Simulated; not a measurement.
# ZrGeTe3 (built on the sites of a database entry of ZrPbO3): a soft mode frozen in

Wanted: the energy along a soft mode of ZrGeTe3 (built on the sites of a database entry of ZrPbO3) and the structure at the end.

Main program and level: unnamed code; DFT PBEsol, scalar-relativistic, plane waves, PAW.

The structure was built from a prototype and need not be the compound's stable phase.

## (1) The structure

Symmetry: Pm-3m, No. 221, cubic system. The conventional cell has a = 5.495 Å, b = 5.495 Å, c = 5.495 Å, α = 90.00°, β = 90.00°, γ = 90.00°. Nearest to Zr lie 6 Te at 2.75 Å. Nearest to Ge lie 12 Te at 3.89 Å. Te has 2 Zr at 2.75 Å nearest. Farther neighbours and most contacts between anions are not listed.

Structure file:

```cif
data_structure
_symmetry_space_group_name_H-M 'P 1'
_symmetry_Int_Tables_number 1
_cell_length_a 5.4945
_cell_length_b 5.4945
_cell_length_c 5.4945
_cell_angle_alpha 90.000
_cell_angle_beta 90.000
_cell_angle_gamma 90.000
_cell_volume 165.88
loop_
_atom_site_label
_atom_site_type_symbol
_atom_site_fract_x
_atom_site_fract_y
_atom_site_fract_z
_atom_site_occupancy
Zr1 Zr 0.00000 0.00000 0.00000 1
Ge2 Ge 0.50000 0.50000 0.50000 1
Te3 Te 0.50000 0.00000 0.00000 1
Te4 Te 0.00000 0.00000 0.50000 1
Te5 Te 0.00000 0.50000 0.00000 1
```

## (2) The dispersion

The cell comes from relaxations at this level that are not shown. Stability and thermal properties need the whole zone. Linear response on a 2×2×2 q mesh gives force constants as far as a supercell of that size would.

input.yaml reads:

```yaml
crystal:
  lattice:
    - [5.4945053089, 0.0, 0.0]
    - [0.0, 5.4945053089, 0.0]
    - [0.0, 0.0, 5.4945053089]
  atoms:
    - { symbol: Zr, position: [0.0, 0.0, 0.0] }
    - { symbol: Ge, position: [0.5, 0.5, 0.5] }
    - { symbol: Te, position: [0.5, 0.0, 0.0] }
    - { symbol: Te, position: [0.0, 0.0, 0.5] }
    - { symbol: Te, position: [0.0, 0.5, 0.0] }
kpoints:
  mp_grid: { grid: [6, 6, 6] }
hamiltonian:
  xc: pbesol
scf:
  occupations: { method: methfessel_paxton, width: 0.15 }
output:
  eigenvalues: true
phonons:
  method: dfpt
  qmesh: [2, 2, 2]
  temperatures: { t_max: 1000, t_step: 50 }
  qpath:
    path:
      - [[0.0, 0.0, 0.0], [0.0, 0.5, 0.0], [0.5, 0.5, 0.0], [0.0, 0.0, 0.0], [0.5, 0.5, 0.5], [0.0, 0.5, 0.0]]
      - [[0.5, 0.5, 0.5], [0.5, 0.5, 0.0]]
    npoints: 10
```

On the command line:

```bash
$ dft run input.yaml --threads 8 --pin off --max-ram 14336MiB --backend cpu --events-out ev --progress --plain --runs-dir out
```

Numbers of over 12 decimals in the logs are rounded to 6 here.

Output:

```text
Engine: dft, aarch64-unknown-linux-gnu
Pseudopotentials: kind: paw
Pseudopotential: Zr, paw, valence charge 12, recommended cutoff 420 eV (normal), Zr.paw
Pseudopotential: Ge, paw, valence charge 14, recommended cutoff 420 eV (normal), Ge.paw
Pseudopotential: Te, paw, valence charge 16, recommended cutoff 420 eV (normal), Te.paw
Functional definition: PBEsol
  exchange = pbesol_x
  correlation = pbesol_c
Crystal: 5 atoms, lattice volume = 165.877 Å³
Basis set: ecut = 420 eV, 3239 PW (Γ), exchange–correlation on 80×80×80 points (8 copies of the dense FFT grid, shifted against one another)
Bands: 45, of which v1, the nominal top of the filled ones, is band 37 counted from 1 (36 counted from 0)
Symmetry: 48 space group operations
k-points: 20 of 216
Non-local potential: Zr, projectors of the file, l = 0: 3, l = 1: 2, l = 2: 2, l = 3: 2
Non-local potential: Ge, projectors of the file, l = 0: 2, l = 1: 2, l = 2: 3, l = 3: 1
Non-local potential: Te, projectors of the file, l = 0: 2, l = 1: 2, l = 2: 2, l = 3: 2
PAW form: soft (Blöchl's): semilocal exchange-correlation on the pseudo side does not see the compensation charge
PAW frozen core: Zr, regenerated for the run's functional, and the local potential with it (the file was generated under x = pbe(κ = 0.804, μ = 0.219515), c = pbe(β = 0.066725))
PAW frozen core: Ge, regenerated for the run's functional, and the local potential with it (the file was generated under x = pbe(κ = 0.804, μ = 0.219515), c = pbe(β = 0.066725))
PAW frozen core: Te, regenerated for the run's functional, and the local potential with it (the file was generated under x = pbe(κ = 0.804, μ = 0.219515), c = pbe(β = 0.066725))
PAW one-centre angular grid: Zr, 590 points (default); XC on 64 Gauss nodes
PAW one-centre angular grid: Ge, 590 points (default); XC on 64 Gauss nodes
PAW one-centre angular grid: Te, 590 points (default); XC on 64 Gauss nodes
Initial density: superposition of atomic densities (neutral atoms: chi_scale 0, normalization atom), corrected by the library's trained network
Initial wavefunctions: pseudopotential atomic-orbital guess
Functional: x = pbesol(κ = 0.804, μ = 0.123457), c = pbesol(β = 0.046)
SCF iter   1: F=—  HF=-29085.830716 eV  |F-HF|=—  |Δ(HF+E_count)|=         —  Δρ=2.47e-3  dr2=1.69e-2  ethr=1.77e-3  ⟨swp⟩=6.7  Hψ=3615  notcnv=0
preconditioner: auto → LDOS  [metal: Δε(μ)=0.018 eV  Ē_g=6.660 eV  σ=0.150 eV  W_gap=0.10  n_scr=32 (ndim 8)  ℏωp=14.7 eV  f_vac=0.017  D(μ)=6.69/eV (n_scr^D=56)  β→1.0]
SCF iter   2: F=—  HF=-29085.828067 eV  |F-HF|=—  |Δ(HF+E_count)|=   2.65e-3  S|Δr|=    0.00e0  Δρ=1.06e-3  dr2=2.40e-3  ethr=2.29e-5  ⟨swp⟩=2.0  Hψ=1803  notcnv=0
SCF iter   3: F=—  HF=-29085.827760 eV  |F-HF|=—  |Δ(HF+E_count)|=   3.07e-4  S|Δr|=    0.00e0  Δρ=4.84e-4  dr2=7.31e-4  ethr=3.24e-6  ⟨swp⟩=2.0  Hψ=1619  notcnv=0
SCF iter   4: F=—  HF=-29085.827496 eV  |F-HF|=—  |Δ(HF+E_count)|=   2.64e-4  S|Δr|=    0.00e0  Δρ=1.97e-4  dr2=7.02e-5  ethr=9.88e-7  ⟨swp⟩=2.0  Hψ=1148  notcnv=0  defer=1
SCF iter   5: F=—  HF=-29085.827480 eV  |F-HF|=—  |Δ(HF+E_count)|=   1.69e-5  S|Δr|=    0.00e0  Δρ=6.52e-5  dr2=1.26e-5  ethr=9.49e-8  ⟨swp⟩=2.0  Hψ=1619  notcnv=0
SCF iter   6: F=—  HF=-29085.827476 eV  |F-HF|=—  |Δ(HF+E_count)|=   3.77e-6  S|Δr|=    0.00e0  Δρ=2.00e-5  dr2=1.05e-6  ethr=1.71e-8  ⟨swp⟩=2.0  Hψ=1053  notcnv=0
SCF iter   7: F=—  HF=-29085.827477 eV  |F-HF|=—  |Δ(HF+E_count)|=   8.11e-7  S|Δr|=    0.00e0  Δρ=3.98e-6  dr2=4.29e-8  ethr=1.42e-9  ⟨swp⟩=2.0  Hψ=1606  notcnv=0
SCF iter   8: F=—  HF=-29085.827477 eV  |F-HF|=—  |Δ(HF+E_count)|=  2.33e-10  S|Δr|=    0.00e0  Δρ=7.18e-7  dr2=1.78e-9  ethr=5.80e-11  ⟨swp⟩=2.0  Hψ=1368  notcnv=0
SCF iter   9: F=—  HF=-29085.827477 eV  |F-HF|=—  |Δ(HF+E_count)|=    0.00e0  S|Δr|=    0.00e0  Δρ=1.10e-7  dr2=4.39e-11  ethr=2.40e-12  ⟨swp⟩=2.0  Hψ=1447  notcnv=0
SCF iter  10: F=-29085.827477 eV  HF=-29085.827477 eV  |F-HF|=7.28e-12  |Δ(HF+E_count)|=  1.46e-11  S|Δr|=    0.00e0  Δρ=1.27e-8  dr2=3.58e-13  ethr=1.00e-12  ⟨swp⟩=10.8  Hψ=4565  notcnv=0
SCF 1 converged in 10 iterations: F = -29085.827477 eV  dr2 = 3.58e-13
  greatest PAW one-centre occupation: 0.998 electrons in one spin orbital (limit 2), on the Ge atom at site 1 (counted from 0), in its partial waves of l = 2
Initial density: read from a saved state, or passed on in memory by an earlier SCF of this step, an earlier step, the calling program or the single point that the run made first
iter 1 solved again at ethr=3.21e-7 eV; its pass at ethr=3.10e-3 eV (dr2=2.38e-4 eV) is discarded
SCF iter   1: F=—  HF=-29085.827476 eV  |F-HF|=—  |Δ(HF+E_count)|=         —  Δρ=8.24e-7  dr2=7.66e-10  ethr=3.21e-7  ⟨swp⟩=3.2  Hψ=5739  notcnv=0
eigensolver tolerance schedule: the retry pair's looser diagonalisation over-reported the residual by 310354.49 of it (diagonalisation noise at an unbounded share of the residual, at the tolerance the schedule requests for it); recorded, not acted on — ethr = c·dr2/N_el stays at c = 1.0e-1
preconditioner: auto → LDOS  [metal: Δε(μ)=0.004 eV  Ē_g=6.656 eV  σ=0.150 eV  W_gap=0.02  n_scr=32 (ndim 8)  ℏωp=14.7 eV  f_vac=0.016  D(μ)=6.93/eV (n_scr^D=56)  β→1.0]
SCF iter   2: F=—  HF=-29085.827477 eV  |F-HF|=—  |Δ(HF+E_count)|=   6.26e-7  S|Δr|=    0.00e0  Δρ=9.71e-7  dr2=1.18e-9  ethr=1.03e-12  ⟨swp⟩=4.7  Hψ=3004  notcnv=0
SCF iter   3: F=—  HF=-29085.827477 eV  |F-HF|=—  |Δ(HF+E_count)|=  6.37e-10  S|Δr|=    0.00e0  Δρ=4.56e-7  dr2=2.31e-10  ethr=1.03e-12  ⟨swp⟩=3.0  Hψ=1742  notcnv=0
SCF iter   4: F=—  HF=-29085.827477 eV  |F-HF|=—  |Δ(HF+E_count)|=  2.91e-11  S|Δr|=    0.00e0  Δρ=3.20e-7  dr2=1.12e-10  ethr=1.00e-12  ⟨swp⟩=1.0  Hψ=900  notcnv=0
SCF iter   5: F=—  HF=-29085.827477 eV  |F-HF|=—  |Δ(HF+E_count)|=  2.91e-11  S|Δr|=    0.00e0  Δρ=2.03e-7  dr2=4.46e-11  ethr=1.00e-12  ⟨swp⟩=1.0  Hψ=900  notcnv=0
SCF iter   6: F=—  HF=-29085.827477 eV  |F-HF|=—  |Δ(HF+E_count)|=  7.28e-12  S|Δr|=    0.00e0  Δρ=1.54e-7  dr2=2.67e-11  ethr=1.00e-12  ⟨swp⟩=1.0  Hψ=900  notcnv=0
SCF iter   7: F=—  HF=-29085.827477 eV  |F-HF|=—  |Δ(HF+E_count)|=  1.46e-11  S|Δr|=    0.00e0  Δρ=1.16e-7  dr2=1.54e-11  ethr=1.00e-12  ⟨swp⟩=1.0  Hψ=900  notcnv=0
SCF iter   8: F=-29085.827477 eV  HF=-29085.827477 eV  |F-HF|=2.91e-11  |Δ(HF+E_count)|=  7.28e-12  S|Δr|=    0.00e0  Δρ=8.36e-8  dr2=8.22e-12  ethr=1.00e-12  ⟨swp⟩=2.8  Hψ=1752  notcnv=0
SCF 2 converged in 8 iterations: F = -29085.827477 eV  dr2 = 8.22e-12
phonons: the bands overlap, so this run is a metal and interpolates without the dipole-dipole term. If the crystal is really an insulator or semiconductor, its LO-TO splitting is missing
NSCF: frozen V_eff on 20 k-points
WARN: eigensolver did not converge (k=15): 1 band(s) unlocked after 20 sweeps at ethr=1.57e-12 eV (storage-precision floor; scheduled 1.00e-12 eV) (lowest unlocked band 44, counted from 0; max residual 5.09e-6 eV among the unlocked bands, 5.09e-6 eV over every band; other slots of this pass that fall short are told together in one closing line; warning suppressed until the next SCF loop or pass starts)
NSCF: frozen V_eff on 64 k-points
DFPT response loops at q = (0, 0, 0) (fractional): preconditioner auto → Kerker (q_TF=auto, 2.385 Å⁻¹) (partly filled bands, converged f_vac=0.016); β = 1.00, the filter's whole step (`scf.mixing.beta` (0.50) is not read by the response loops under this deck's `scf.mixing.preconditioner`; to damp them name `kerker` or `kerker_dos`, under which they read `scf.mixing.beta`, and type it under 1.00, their step now; both keys bind the ground state too); Broyden in place of MSR1
NSCF: frozen V_eff on 128 k-points
DFPT response loops at q = (0, 0, -0.5) (fractional): mixed as the last ones told, above
NSCF: frozen V_eff on 128 k-points
DFPT response loops at q = (0, -0.5, -0.5) (fractional): mixed as the last ones told, above
NSCF: frozen V_eff on 128 k-points
DFPT response loops at q = (-0.5, -0.5, -0.5) (fractional): mixed as the last ones told, above
SCF converged after 10 iterations
Stability not checked: this state was not tested for a lower state beside it, because cold or Methfessel-Paxton smearing, or corrected tetrahedra, fill the levels in a way that the test cannot read (fill_not_monotonic; see scf.lower_state_search)
Free energy (F): -29085.827477 eV
Harris-Foulkes:  -29085.827477 eV  (|F-HF|=7.28e-12)
Internal energy: -29085.818774 eV  (E = F + TS)
E sigma→0 (E₀):  -29085.825301 eV
Entropy (-TS):   -0.008702 eV (-1.740 meV/atom)
Fermi energy:    7.796015 eV
--- Per-component energies (eV) ---
  E_band       = -1165.390595
  E_kinetic    = 983.515294
  E_local      = -7562.502935  (includes V_loc(G=0)·N_el)
  E_nonlocal   = -428.053605
  E_hartree    = 3965.195928
  E_xc         = -602.800986
  E_vxc        = -563.734398  (∫ρ·V_xc dr)
  E_paw        = -18627.696012  (= ΣΔE_a)
  E_vpaw       = -1525.006476  (= ΣTr[D̂ρ^β])
  E_aug_tail   = -0.000316  (compensation charges beyond the density's cutoff)
  E_ewald      = -6815.684244
  E_core_change = 2.208102  (= ΣΔE_core)
  E_smearing   = -0.008702  (= −TS)
  E_closure    = 0.000000  (closes the sum)
  Σ components = -29085.827477   (vs F -29085.827477, Δ=0.00e0)
--- Band table (eV; the first three rows and the last of 20) ---
  k-point 0: bands = [... 33 lower, 6.8252, 7.1817, 7.1817, 7.1817, 7.7462, 7.7462, 7.7462, 9.4579, ... 4 higher]
  k-point 1: bands = [... 33 lower, 6.5899, 6.6683, 7.1406, 7.1406, 7.7592, 8.3844, 8.3844, 8.8020, ... 4 higher]
  k-point 2: bands = [... 33 lower, 6.1316, 6.3976, 7.2958, 7.2958, 7.7858, 7.9724, 8.4941, 8.4941, ... 4 higher]
  k-point 19: bands = [... 33 lower, 4.3182, 8.3320, 8.3320, 8.3320, 8.4503, 8.4503, 8.4503, 10.9905, ... 4 higher]
--- Phonons (Γ-DFPT): 4 representative perturbations + reference (Σ response iterations 12) ---
  ASR residual: 1.022e-4 → 0.000e0 eV/Å²; symmetrization residual: 2.427e-5 eV/Å²
  ASR residual per site (eV/Å²): 1.93e-5 1.69e-5 1.02e-4 1.02e-4 1.02e-4
  Γ frequencies (cm⁻¹): -117.98 -117.98 -117.98 -79.71 -79.71 -79.71 -52.22 -52.22 -52.22 0.00 0.00 0.00 215.55 215.55 215.55
--- Phonons (arbitrary-q DFPT): 4 irreducible q on the 2×2×2 mesh ---
  q = [0.0000, 0.0000, 0.0000] (star 1, of the zone-centre solve; hermiticity 3.88e-6, symmetrization 7.17e-12): -117.98 -117.98 -117.98 -79.71 -79.71 -79.71 -52.22 -52.22 -52.22 -0.00 0.00 0.00 215.55 215.55 215.55
  q = [0.0000, 0.0000, -0.5000] (star 3, 9 solved perturbations in 504 linear systems a pass and spin channel, the states on 64 of 216 k-point pairs; hermiticity 1.10e-6, symmetrization 1.87e-11): -113.47 -113.47 -89.44 -80.90 -70.49 -70.49 -46.34 -46.34 -27.91 10.16 10.16 173.75 184.69 219.10 219.10
  q = [0.0000, -0.5000, -0.5000] (star 3, 9 solved perturbations in 504 linear systems a pass and spin channel, the states on 64 of 216 k-point pairs; hermiticity 2.12e-6, symmetrization 3.71e-12): -122.40 -122.40 -102.92 -92.43 -52.86 -45.76 -45.76 -31.02 -31.02 55.47 161.05 164.79 164.79 194.02 222.06
  q = [-0.5000, -0.5000, -0.5000] (star 1, 4 solved perturbations in 184 linear systems a pass and spin channel, the states on 64 of 216 k-point pairs; hermiticity 1.89e-6, symmetrization 2.51e-11): -110.21 -110.21 -110.21 -91.91 -91.91 -91.91 62.08 62.08 62.08 155.53 155.53 155.53 156.00 156.00 204.12
  sum rule: each row above includes the acoustic sum rule's correction from the zone centre's row sums; it moved no ω² by more than (0.47 cm⁻¹)²
  mesh force constants: q→R imaginary residual 4.58e-18; ASR residual 1.022e-4 → 0.000e0 eV/Å²; symmetrization residual 8.882e-15 eV/Å²
  interpolated dispersion: 62 rows × 15 modes
  density of states and harmonic sums: on the 12×12×12 q-mesh, interpolated from the force constants of a 2×2×2 supercell (no non-analytic term)
  largest difference from the sums on the solved wave vectors: F 2.78e-1 eV, S 3.87e-4 and C_V 1.11e-4 eV/K
  zero-point energy: 0.058178 eV/cell   skipped modes (ω ≤ 0): 665, of them read as no rigid motion or as one in doubt: 662 (7.732e0 modes/cell left out, lowest -122.40 cm⁻¹)   left out of the sums: 5.16e-1 of the cell's modes: C_V's classical limit lies that fraction below 3 k_B per atom; for a crystal, a wire or a layer, F and S can be off by more, and a phonons.interpolated_qmesh denser along its periods is the remedy for the sampling
```

It took 2.6 min on 8 threads of Arm Neoverse V2, shared host; peak memory 1.8 GiB; 19 min of CPU time.

Numbers from this step:

- volume per atom: 33.18 Å³
- gap on the k-mesh: 0 eV
- sum-rule residual before enforcement: 1.02e-4 eV/Å²
- lowest frequency on the path: -122.4 cm⁻¹
- point group: m-3m
- highest frequency on the path or at a solved wavevector: 222.1 cm⁻¹
- highest optical mode at the zone centre (no LO-TO term): 215.6 cm⁻¹
- lowest optical zone-centre mode: -118.0 cm⁻¹
- lowest mode on the q mesh (acoustic modes at Γ apart): -122.4 cm⁻¹

Frequencies (cm⁻¹) solved at each irreducible wavevector; negative means imaginary. Frequencies by wavevector, by row:

| q in reciprocal lattice units | star | mode 1 | mode 2 | mode 3 | mode 4 | mode 13 | mode 14 | mode 15 |
| --- | --- | --- | --- | --- | --- | --- | --- | --- |
| 0 0 0 | 1 | -118 | -118 | -118 | -79.7 | 215.6 | 215.6 | 215.6 |
| 0 0 -0.5 | 3 | -113.5 | -113.5 | -89.4 | -80.9 | 184.7 | 219.1 | 219.1 |
| 0 -0.5 -0.5 | 3 | -122.4 | -122.4 | -102.9 | -92.4 | 164.8 | 194 | 222.1 |
| -0.5 -0.5 -0.5 | 1 | -110.2 | -110.2 | -110.2 | -91.9 | 156 | 156 | 204.1 |

Interpolated from a 2×2×2 q mesh. The phonon branches at the labelled points (cm⁻¹):

| point | branch 1 | branch 2 | branch 3 | branch 4 | branch 12 | branch 13 | branch 14 | branch 15 |
| --- | --- | --- | --- | --- | --- | --- | --- | --- |
| Γ | -118 | -118 | -118 | -80 | 0 | 216 | 216 | 216 |
| halfway | -116 | -116 | -105 | -80 | 102 | 210 | 217 | 217 |
| X | -114 | -114 | -89 | -81 | 174 | 185 | 219 | 219 |
| halfway | -118 | -111 | -104 | -92 | 169 | 180 | 212 | 221 |
| M | -122 | -122 | -103 | -92 | 165 | 165 | 194 | 222 |
| halfway | -118 | -111 | -107 | -87 | 103 | 205 | 214 | 219 |
| Γ | -118 | -118 | -118 | -80 | 0 | 216 | 216 | 216 |
| halfway | -114 | -114 | -104 | -87 | 104 | 205 | 205 | 218 |
| R | -110 | -110 | -110 | -92 | 156 | 156 | 156 | 204 |
| halfway | -112 | -111 | -111 | -91 | 165 | 176 | 205 | 217 |
| X | -114 | -114 | -89 | -81 | 174 | 185 | 219 | 219 |
| jump to R | -110 | -110 | -110 | -92 | 156 | 156 | 156 | 204 |
| halfway | -116 | -116 | -102 | -98 | 160 | 160 | 187 | 214 |
| M | -122 | -122 | -103 | -92 | 165 | 165 | 194 | 222 |

Symmetry leaves 4 wavevectors to solve. The lowest mode among them, the acoustic zeros apart, lies at q = (0, -0.5, -0.5) and is imaginary, 122.4i cm⁻¹, so the energy falls along it.

## (3) The mode frozen in, largest atomic shift 0 Å

The mode followed lies at Γ with frequency 118.0i cm⁻¹ and is 3-fold degenerate, one of the unstable modes though not the softest. At small amplitude the distorted cell has space group no. 160 by a symmetry search on the positions. The undistorted cell that holds it gives the zero of energy on the same k mesh.

input.yaml, the sections that differ from step 2:

```yaml
output:
  forces: true
  stress: true
  eigenvalues: true
# crystal, kpoints, hamiltonian, scf: as in step 2
# phonons: removed
```

Output:

```text
[...]
Crystal: 5 atoms, lattice volume = 165.877 Å³
Basis set: ecut = 420 eV, 3239 PW (Γ), exchange–correlation on 80×80×80 points (8 copies of the dense FFT grid, shifted against one another)
Bands: 45, of which v1, the nominal top of the filled ones, is band 37 counted from 1 (36 counted from 0)
Symmetry: 48 space group operations
[...]
k-points: 20 of 216
[...]
k-point 0: bands = [... 33 lower, 6.8252, 7.1817, 7.1817, 7.1817, 7.7462, 7.7462, 7.7462, 9.4580, ... 4 higher]
  k-point 1: bands = [... 33 lower, 6.5900, 6.6683, 7.1407, 7.1407, 7.7593, 8.3845, 8.3845, 8.8020, ... 4 higher]
  k-point 2: bands = [... 33 lower, 6.1316, 6.3976, 7.2958, 7.2958, 7.7859, 7.9725, 8.4942, 8.4942, ... 4 higher]
  k-point 19: bands = [... 33 lower, 4.3182, 8.3320, 8.3320, 8.3320, 8.4503, 8.4503, 8.4503, 10.9906, ... 4 higher]
[key lines of the parts left out:]
SCF converged after 7 iterations
Free energy (F): -29085.827477 eV
Fermi energy:    7.796060 eV
P = ⅓ Tr σ = 0.0097 GPa (0.097 kbar)
```

Wall time 1.6 s (8 threads); peak memory 0.7 GiB.

Numbers from this step:

```
pressure                         : 0.009740 GPa
energy from the undistorted cell : 0 meV/atom
```

The run ends at a pressure of 0.01 GPa.

## (4) The mode frozen in, largest atomic shift 0.6 Å

The atoms are moved along the unstable eigenvector, the largest shift by 0.6 Å, with the cell fixed.

input.yaml, the sections that differ from step 3:

```yaml
crystal:
  lattice:
    - [5.4945053089, 0.0, 0.0]
    - [0.0, 5.4945053089, 0.0]
    - [0.0, 0.0, 5.4945053089]
  atoms:
    - { symbol: Zr, position: [-0.0055128541, 0.0055128541, 0.0055128541] }
    - { symbol: Ge, position: [0.4369533485, 0.5630466515, 0.5630466515] }
    - { symbol: Te, position: [0.5018683297, -0.018979518, -0.018979518] }
    - { symbol: Te, position: [0.018979518, -0.018979518, 0.4981316703] }
    - { symbol: Te, position: [0.018979518, 0.4981316703, -0.018979518] }
# kpoints, hamiltonian, scf, output: as in step 3
```

Output:

```text
[...]
Crystal: 5 atoms, lattice volume = 165.877 Å³
Basis set: ecut = 420 eV, 3239 PW (Γ), exchange–correlation on 80×80×80 points (8 copies of the dense FFT grid, shifted against one another)
Bands: 45, of which v1, the nominal top of the filled ones, is band 37 counted from 1 (36 counted from 0)
Symmetry: 6 space group operations
[...]
k-points: 32 of 216 (time reversal used)
[...]
k-point 0: bands = [... 33 lower, 6.8660, 6.9937, 7.2011, 7.2011, 7.8479, 7.8880, 7.8880, 9.3060, ... 4 higher]
  k-point 1: bands = [... 33 lower, 6.4149, 6.5667, 7.0939, 7.1400, 7.8835, 8.2186, 8.5093, 8.9427, ... 4 higher]
  k-point 2: bands = [... 33 lower, 6.0426, 6.1649, 7.0190, 7.2139, 7.9100, 8.2251, 8.8592, 8.8657, ... 4 higher]
  k-point 31: bands = [... 33 lower, 4.3648, 8.0067, 8.0067, 8.3876, 8.5738, 8.7102, 8.7102, 10.9880, ... 4 higher]
[key lines of the parts left out:]
SCF converged after 7 iterations
Free energy (F): -29086.667859 eV
Fermi energy:    7.915143 eV
P = ⅓ Tr σ = 0.5941 GPa (5.941 kbar)
```

It took 3.1 s on 8 threads; peak memory 0.67 GiB; 22 s of CPU time.

This step gave:

| Quantity | Value |
| --- | --- |
| pressure | 0.5941 GPa |
| energy from the undistorted cell | -168.6 meV/atom |

The energy, extrapolated to zero smearing, is -168.57 meV/atom against the undistorted cell.

The run ends at a pressure of 0.59 GPa, with forces up to 1.9 eV/Å.

## (5) Energy along the mode, all amplitudes (two of the runs are shown above)

An imaginary frequency means negative curvature, so the energy should fall and then rise again as anharmonic terms take over.

This step gave:

```yaml
depth_at_the_lowest_point_sampled: 168.6 meV/atom
largest_atomic_shift_at_that_point: 0.6 Å
```

Energy from the parent against largest atomic shift:

| largest atomic shift (Å) | energy from the parent (meV/atom) |
| --- | --- |
| 0.000 | 0 |
| 0.040 | -0.795 |
| 0.080 | -3.19 |
| 0.140 | -9.80 |
| 0.220 | -24.3 |
| 0.320 | -51.4 |
| 0.450 | -99.7 |
| 0.600 | -169 |

Displacement at unit largest shift by atom:

| atom | x (Å) | y (Å) | z (Å) | size |
| --- | --- | --- | --- | --- |
| Zr1 | -0.050 | 0.050 | 0.050 | 0.087 |
| Ge2 | -0.577 | 0.577 | 0.577 | 0.999 |
| Te3 | 0.017 | -0.174 | -0.174 | 0.247 |
| Te4 | 0.174 | -0.174 | -0.017 | 0.247 |
| Te5 | 0.174 | -0.017 | -0.174 | 0.247 |

The lowest of the steps tried is the last one, at 0.6 Å, 169 meV/atom below the parent; the bottom of the well need not coincide with a step.

(Continued in part 2 of 3.)

[Logs are printed without paths, hosts, clocks, repeated set-up lines and the standing remarks that a program may print on its own settings, such as how far it seeks lower states.]

[Hosts, paths, dates, database ids (printed as entryN), source tags and the programs' standing remarks are cut or masked in the printed files.]
